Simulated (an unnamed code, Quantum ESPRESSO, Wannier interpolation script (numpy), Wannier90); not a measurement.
# 1 ML V on Ta(001), 1 substrate layers: Hall conductivities by two programs, part 2 of 2

The same cell of 1 ML V on Ta(001), 1 substrate layers goes through two programs. Which numbers are robust?

unnamed code, and Quantum ESPRESSO with Wannier90; PBE, plane waves, spinors with spin–orbit coupling; Wannier interpolation.

So far. Step 4 (Sums over the zone): On the meshes from coarse to fine the spin Hall component z:xy at 200 K reads -0.120, -0.108 and -0.106 (hbar/e) e²/h. The value is small, and the last step changes it by about 0.002. Step 5 (The state with spin–orbit coupling, Quantum ESPRESSO): The run ends ferromagnetic, in the typed pattern.

## Step 8: Wannier90

Level of this step: PBE plane-wave DFT on spinors with spin-orbit coupling, PseudoDojo norm-conserving fully relativistic potentials; Wannier functions (Wannier90).

The subspace is chosen for smoothness across the zone with the frozen states kept; with no localisation steps the functions are the projections of the trial orbitals on that subspace.

The input, w.win:

```
num_wann = 36
num_bands = 160
exclude_bands = 1-16
dis_win_max = 31.55
dis_froz_max = 3.47
dis_num_iter = 40
dis_conv_tol = 1e-7
dis_mix_ratio = 0.8
num_iter = 0
conv_tol = 1e-6
conv_window = 4
num_print_cycles = 50
guiding_centres = true
spinors = true
spn_formatted = true
write_u_matrices = true
begin projections
f=0.000000,0.000000,0.451908:s;p;d
f=0.500000,0.500000,0.548092:s;p;d
end projections
begin unit_cell_cart
ang
 3.30256000 0.00000000 0.00000000
 0.00000000 3.30256000 0.00000000
 0.00000000 0.00000000 15.48987500
end unit_cell_cart
begin atoms_frac
Ta 0.00000000 0.00000000 0.45190800
V 0.50000000 0.50000000 0.54809200
end atoms_frac
mp_grid = 4 4 1
begin kpoints
 0.0000000000 0.0000000000 0.0000000000
 0.0000000000 0.2500000000 0.0000000000
 0.0000000000 0.5000000000 0.0000000000
 ... (the rest of the uniform mesh)
end kpoints
```

On the command line:

```console
> OMP_NUM_THREADS=1 mpirun -n 4 wannier90.x w > wannier90.out
```

The program printed:

```text
[excerpt: banners, tables of k-points and intermediate centres left out]
                                    SYSTEM
                                    ------
                              Lattice Vectors (Ang)
                    a_1     3.302560   0.000000   0.000000
                    a_2     0.000000   3.302560   0.000000
                    a_3     0.000000   0.000000  15.489875
                   Unit Cell Volume:     168.94656  (Ang^3)
                        Reciprocal-Space Vectors (Ang^-1)
                    b_1     1.902520   0.000000   0.000000
[...]
 All done: wannier90 exiting
```

Wannier90's subspace iteration was stopped at its cap, which is common practice; the check of the interpolation is the first test of the model.

Read from the output:

```yaml
gauge_invariant_spread: 37.62 Å²
diagonal_spread: 0.1226 Å²
off_diagonal_spread: 27.16 Å²
total_spread: 64.91 Å²
```

Interpolated by postw90 (geninterp) along a path through the zone, the model misses the run's bands near the Fermi energy by 24 meV r.m.s. (141 meV at most).

## Step 9: Interpolation on dense meshes

The same sums are made on Wannier90's model.

A script takes Wannier90's subspace and gauge as they are, with no iterations of its own, and reads the exact spin matrices. Pairs of states closer than 0.02 eV are damped in the spin and orbital sums (the key broadening serves the optics alone). Meshes are rounded to multiples of the Wannier mesh, and the results are averaged over the point group, which imposes its zeros and equalities. The key l_leaves_out drops the listed p shells from the orbital operator. The cell holds 15.5 Å along the normal, vacuum included. Logs give S/cm of that cell; tables and results give the sheet's conductance, and components with a current or field along the normal have no meaning. The axis is that of the majority spin, which the programs print as a positive magnetization.

The input, berry.in:

```
seed = w
model = wannier90
reduce_mesh = true
fermi_energy = 0.47013
temperature = 200
threads = 4
electrons = 10
moments = -0.000 -0.000 -0.369  0.000 -0.000 1.981
meshes = 48 48 1  104 104 1  160 160 1
outer_window = -5.19 31.55
frozen_window = -5.19 3.47
l_leaves_out = 2 5  # p shells of the metals
broadening = 0.05
plane = -0.5 -0.5 -0.0  1 0 0  0 1 0
plane_points = 61
node_window = 0.2
node_mesh = 14
```

On the command line:

```console
> python berry.py berry.in
```

The program printed:

```text
Wannier interpolation of Berry-phase quantities

 bands 160, functions 36, k-points 16 (4 4 1), neighbours 6
 states in the outer window: 134 to 158; frozen: 20 to 22
 subspace: Omega_I = 37.6236 A^2 [...]; least singular value of the projections 1.11e-01; [...]; share on the trial orbitals 0.9610
 total spread 64.9054 A^2
   n      centre (A)                     spread (A^2)
   1    0.0000    0.0000    7.0558     2.7521
   2    0.0000    0.0000    7.0515     2.6172
   3    0.0000    0.0000    6.6265     3.1044
   4    0.0000    0.0000    6.4965     3.1203
   5    0.0000    0.0000    6.7680     2.8577
   6    0.0000    0.0000    6.7089     2.7524
[...]
sums are averaged over 8 operations of the point group (4 with time reversal)
 Fermi level of the model for 10 electrons at 200 K: 0.5072 eV (+37 meV from the typed one)
 model ready after 2 s

 anomalous Hall conductivity at the Fermi level (S/cm)
   mesh            T = 0: yz          zx          xy    |  T: yz          zx          xy       seconds   points summed
   48   48    1          0.0         0.0      -195.8  |         0.0         0.0      -129.7       1.4      2304
  104  104    1          0.0         0.0      -151.3  |         0.0         0.0      -110.8       1.0      1680
  160  160    1          0.0         0.0      -112.1  |         0.0         0.0      -114.9       2.1      3696
 mesh 48 48 1: spin Hall z:xy x:yz y:zx     -50.3      -3.9     -57.5; orbital    1284.7    -131.9     526.0; Nernst   0.000   0.000  -0.088
 mesh 104 104 1: spin Hall z:xy x:yz y:zx     -46.1      -3.9     -55.8; orbital    1284.8    -131.7     525.7; Nernst   0.000   0.000  -0.057
 mesh 160 160 1: spin Hall z:xy x:yz y:zx     -47.4      -3.9     -56.3; orbital    1285.1    -131.8     525.5; Nernst   0.000   0.000  -0.060
 largest part removed by the averaging on the shifted mesh 48 48 1 (noise of model and mesh): ahc 0, shc 2, ohc 4

 at the Fermi level, T = 200 K: states below 10.000, density of states 1.602 /eV a cell
 anomalous Nernst conductivity yz zx xy (A/(m K)):     0.000     0.000    -0.060
 plasma energies xx yy zz (eV):    1.862    1.862    0.000
 spin moment of the model (muB):    0.000    0.000    1.641
 orbital moment about the atoms (muB):   0.0000   0.0000  -0.0585
 spin Hall conductivity ((hbar/e) S/cm); rows current, columns field
   x         0.0        0.0        0.0
             0.0        0.0       -3.9
             0.0       56.3        0.0
   y         0.0        0.0        3.9
             0.0        0.0        0.0
           -56.3        0.0        0.0
   z         0.0      -47.4        0.0
            47.4        0.0        0.0
             0.0        0.0        0.0
 orbital (atom-centred) Hall conductivity ((hbar/e) S/cm); rows current, columns field
   x         0.0        0.0        0.0
             0.0        0.0     -131.8
             0.0     -525.5        0.0
   y         0.0        0.0      131.8
             0.0        0.0        0.0
           525.5        0.0        0.0
   z         0.0     1285.1        0.0
         -1285.1        0.0        0.0
             0.0        0.0        0.0
 Berry curvature dipole D_ab:   0.0000   0.0077   0.0000  -0.0077   0.0000   0.0000   0.0000   0.0000   0.0000

[...]
curvature map on 61 x 61 points: largest |Omega| x y z (A^2)       16.8       16.8      324.6

 touching points of neighbouring bands within 0.2 eV: 0 found (0 s; the search isn't exhaustive)
    k (fractional)              lower band  E-EF (eV)  Chern number

 done after 9 s
```

It took 9.1 s on 4 threads; peak memory 0.24 GiB; 24 s of CPU time.

Counting electrons on the dense mesh moves the Fermi energy by +37 meV from the typed one; the mesh and smearing of the self-consistent run and the miss of the model all enter. All sums of the script use the moved value.

The model follows the run's bands within 1.5 eV of the Fermi energy to 24 meV r.m.s. and 141 meV at worst, inside the 50 and 400 meV that were set as limits.

On the meshes from coarse to fine the Hall conductance at 200 K reads -0.519, -0.443 and -0.459 e²/h. The last step changes it by about 4 %.

On the meshes from coarse to fine the spin Hall component z:xy at 200 K reads -0.201, -0.184 and -0.190 (hbar/e) e²/h. The last step changes it by about 3 %, so at the Fermi energy the sum has settled for this model.

## Step 10: The two chains compared

Potentials: norm-conserving in the unnamed code, norm-conserving in Quantum ESPRESSO (the same PseudoDojo files). Cutoffs 910 and 966 eV, self-consistent meshes 6×6×1 and 6×6×1, smearing 0.05 and 0.05 eV.

```tsv
quantity	unnamed code	Quantum ESPRESSO
Hall conductivity, xy (e²/h)	-0.437	-0.459
spin Hall conductivity ((hbar/e) e²/h)	-0.106	-0.19
miss along the path near the Fermi energy, r.m.s. (eV)	0.02391	0.0238
```

The runs together. Anomalous Hall conductivity against shift of the Fermi energy, zero at the neutral filling:

```tsv
shift of the Fermi energy (eV)	unnamed code (e²/h)	Quantum ESPRESSO (e²/h)
-1.50	-0.016	-0.074
-1.40	-0.906	-1.06
-1.35	-1.27	-0.954
-1.25	-0.286	-0.349
-1.20	0.126	0.024
-1.10	-0.818	-0.537
-1.00	-2.28	-2.17
-0.95	-1.61	-2.38
-0.85	-1.79	-3.06
-0.75	-0.279	-0.513
-0.70	-0.085	-0.338
-0.60	0.729	0.6
-0.55	0.599	0.186
-0.45	1.26	1.14
-0.35	1.24	1.06
-0.30	0.585	0.25
-0.20	-1.59	-1.35
-0.10	-1.20	-1.25
-0.05	-0.925	-0.593
0.00	-0.437	-0.459
0.05	-0.14	-0.354
0.10	0.012	-0.082
0.20	0.319	0.451
0.30	0.693	0.474
0.35	-0.078	-0.547
0.45	-1.21	-1.01
0.55	-0.865	-0.471
0.60	0.765	1.22
0.70	1.32	1.37
0.75	1.84	1.98
0.85	2.92	2.77
0.95	2.49	2.53
1.00	2.19	2.16
1.10	1.51	1.29
1.20	0.661	0.225
1.25	0.194	-0.291
1.35	-0.481	-0.154
1.40	0.315	0.394
1.50	0.558	0.112
```

## Step 11: By hand

The log gives -114.9 S/cm for a cell 15.49 Å high. A sheet's conductance is that value times the height: -114.9 S/cm × 15.49×10⁻⁸ cm = -1.779×10⁻⁵ S. One quantum is e²/h = 3.874×10⁻⁵ S, so the sheet carries -0.459 e²/h, whatever the vacuum.

## Step 12: Summary of results

* Hall conductivity, xy, the unnamed code: -0.437 e²/h
* Hall conductivity, xy, Quantum ESPRESSO: -0.459 e²/h
* spin Hall conductivity, the unnamed code: -0.106 (hbar/e) e²/h
* spin Hall conductivity, Quantum ESPRESSO: -0.19 (hbar/e) e²/h

**Reading.** The Hall conductivities, -0.437 and -0.459, differ by 4.8 % of the larger. The spin Hall conductivities, -0.106 and -0.19, differ by 44 % of the larger, more than the last mesh step of either sum. The cause can lie in the models or in the self-consistent states themselves; these runs don't tell which. A shift of the Fermi energy by ±0.1 eV moves the largest component of the unnamed-code model between -1.20 and 0.012 e²/h, so doping, disorder or another functional can change it much. The curve is so steep there that the model's miss of 24 meV alone stands for about 0.19 e²/h. Leaving out the off-diagonal position elements (the tight-binding limit) moves the Hall vector by 2.5 %. Over the scan the two curves (xy) lie furthest apart at a shift of -0.90 eV (-0.903 against -3.07), which is 71 % of the larger curve's peak. Both models are summed by one script on like meshes, so this tests the states and the Wannier functions, not the sum. The spin operators differ too: projected for the unnamed code, exact for Quantum ESPRESSO. The self-consistent runs give net moments of 1.58 and 1.58 μB a cell. In the results only the spin Hall component with the spin along the moments is given; where spin–orbit splittings are small, it also hangs on the damping of close pairs (0.02 eV here). Only the intrinsic part is computed; wherever there are carriers, scattering adds side-jump and skew parts of either sign. The typed magnetic state was kept; it was not shown to be the lowest, and a real sample may order otherwise. The atoms were not relaxed.

[Logs and program files are shortened in this print: banners, set-up blocks, solver, clock and traceback lines can be left out without a mark of their own.]

[Logs are printed without paths, hosts, clocks, repeated set-up lines and the standing remarks that a program may print on its own settings, such as how far it seeks lower states.]

[Hosts, paths, dates, database ids (printed as entryN), source tags and the programs' standing remarks are cut or masked in the printed files.]

[Where a cell is said to come from a database of computed structures, the database is the Materials Project.]

[Lattice constants of own cells that a recipe calls measured were typed without a cited source.]

[This study's Quantum ESPRESSO runs used version 7.5.]
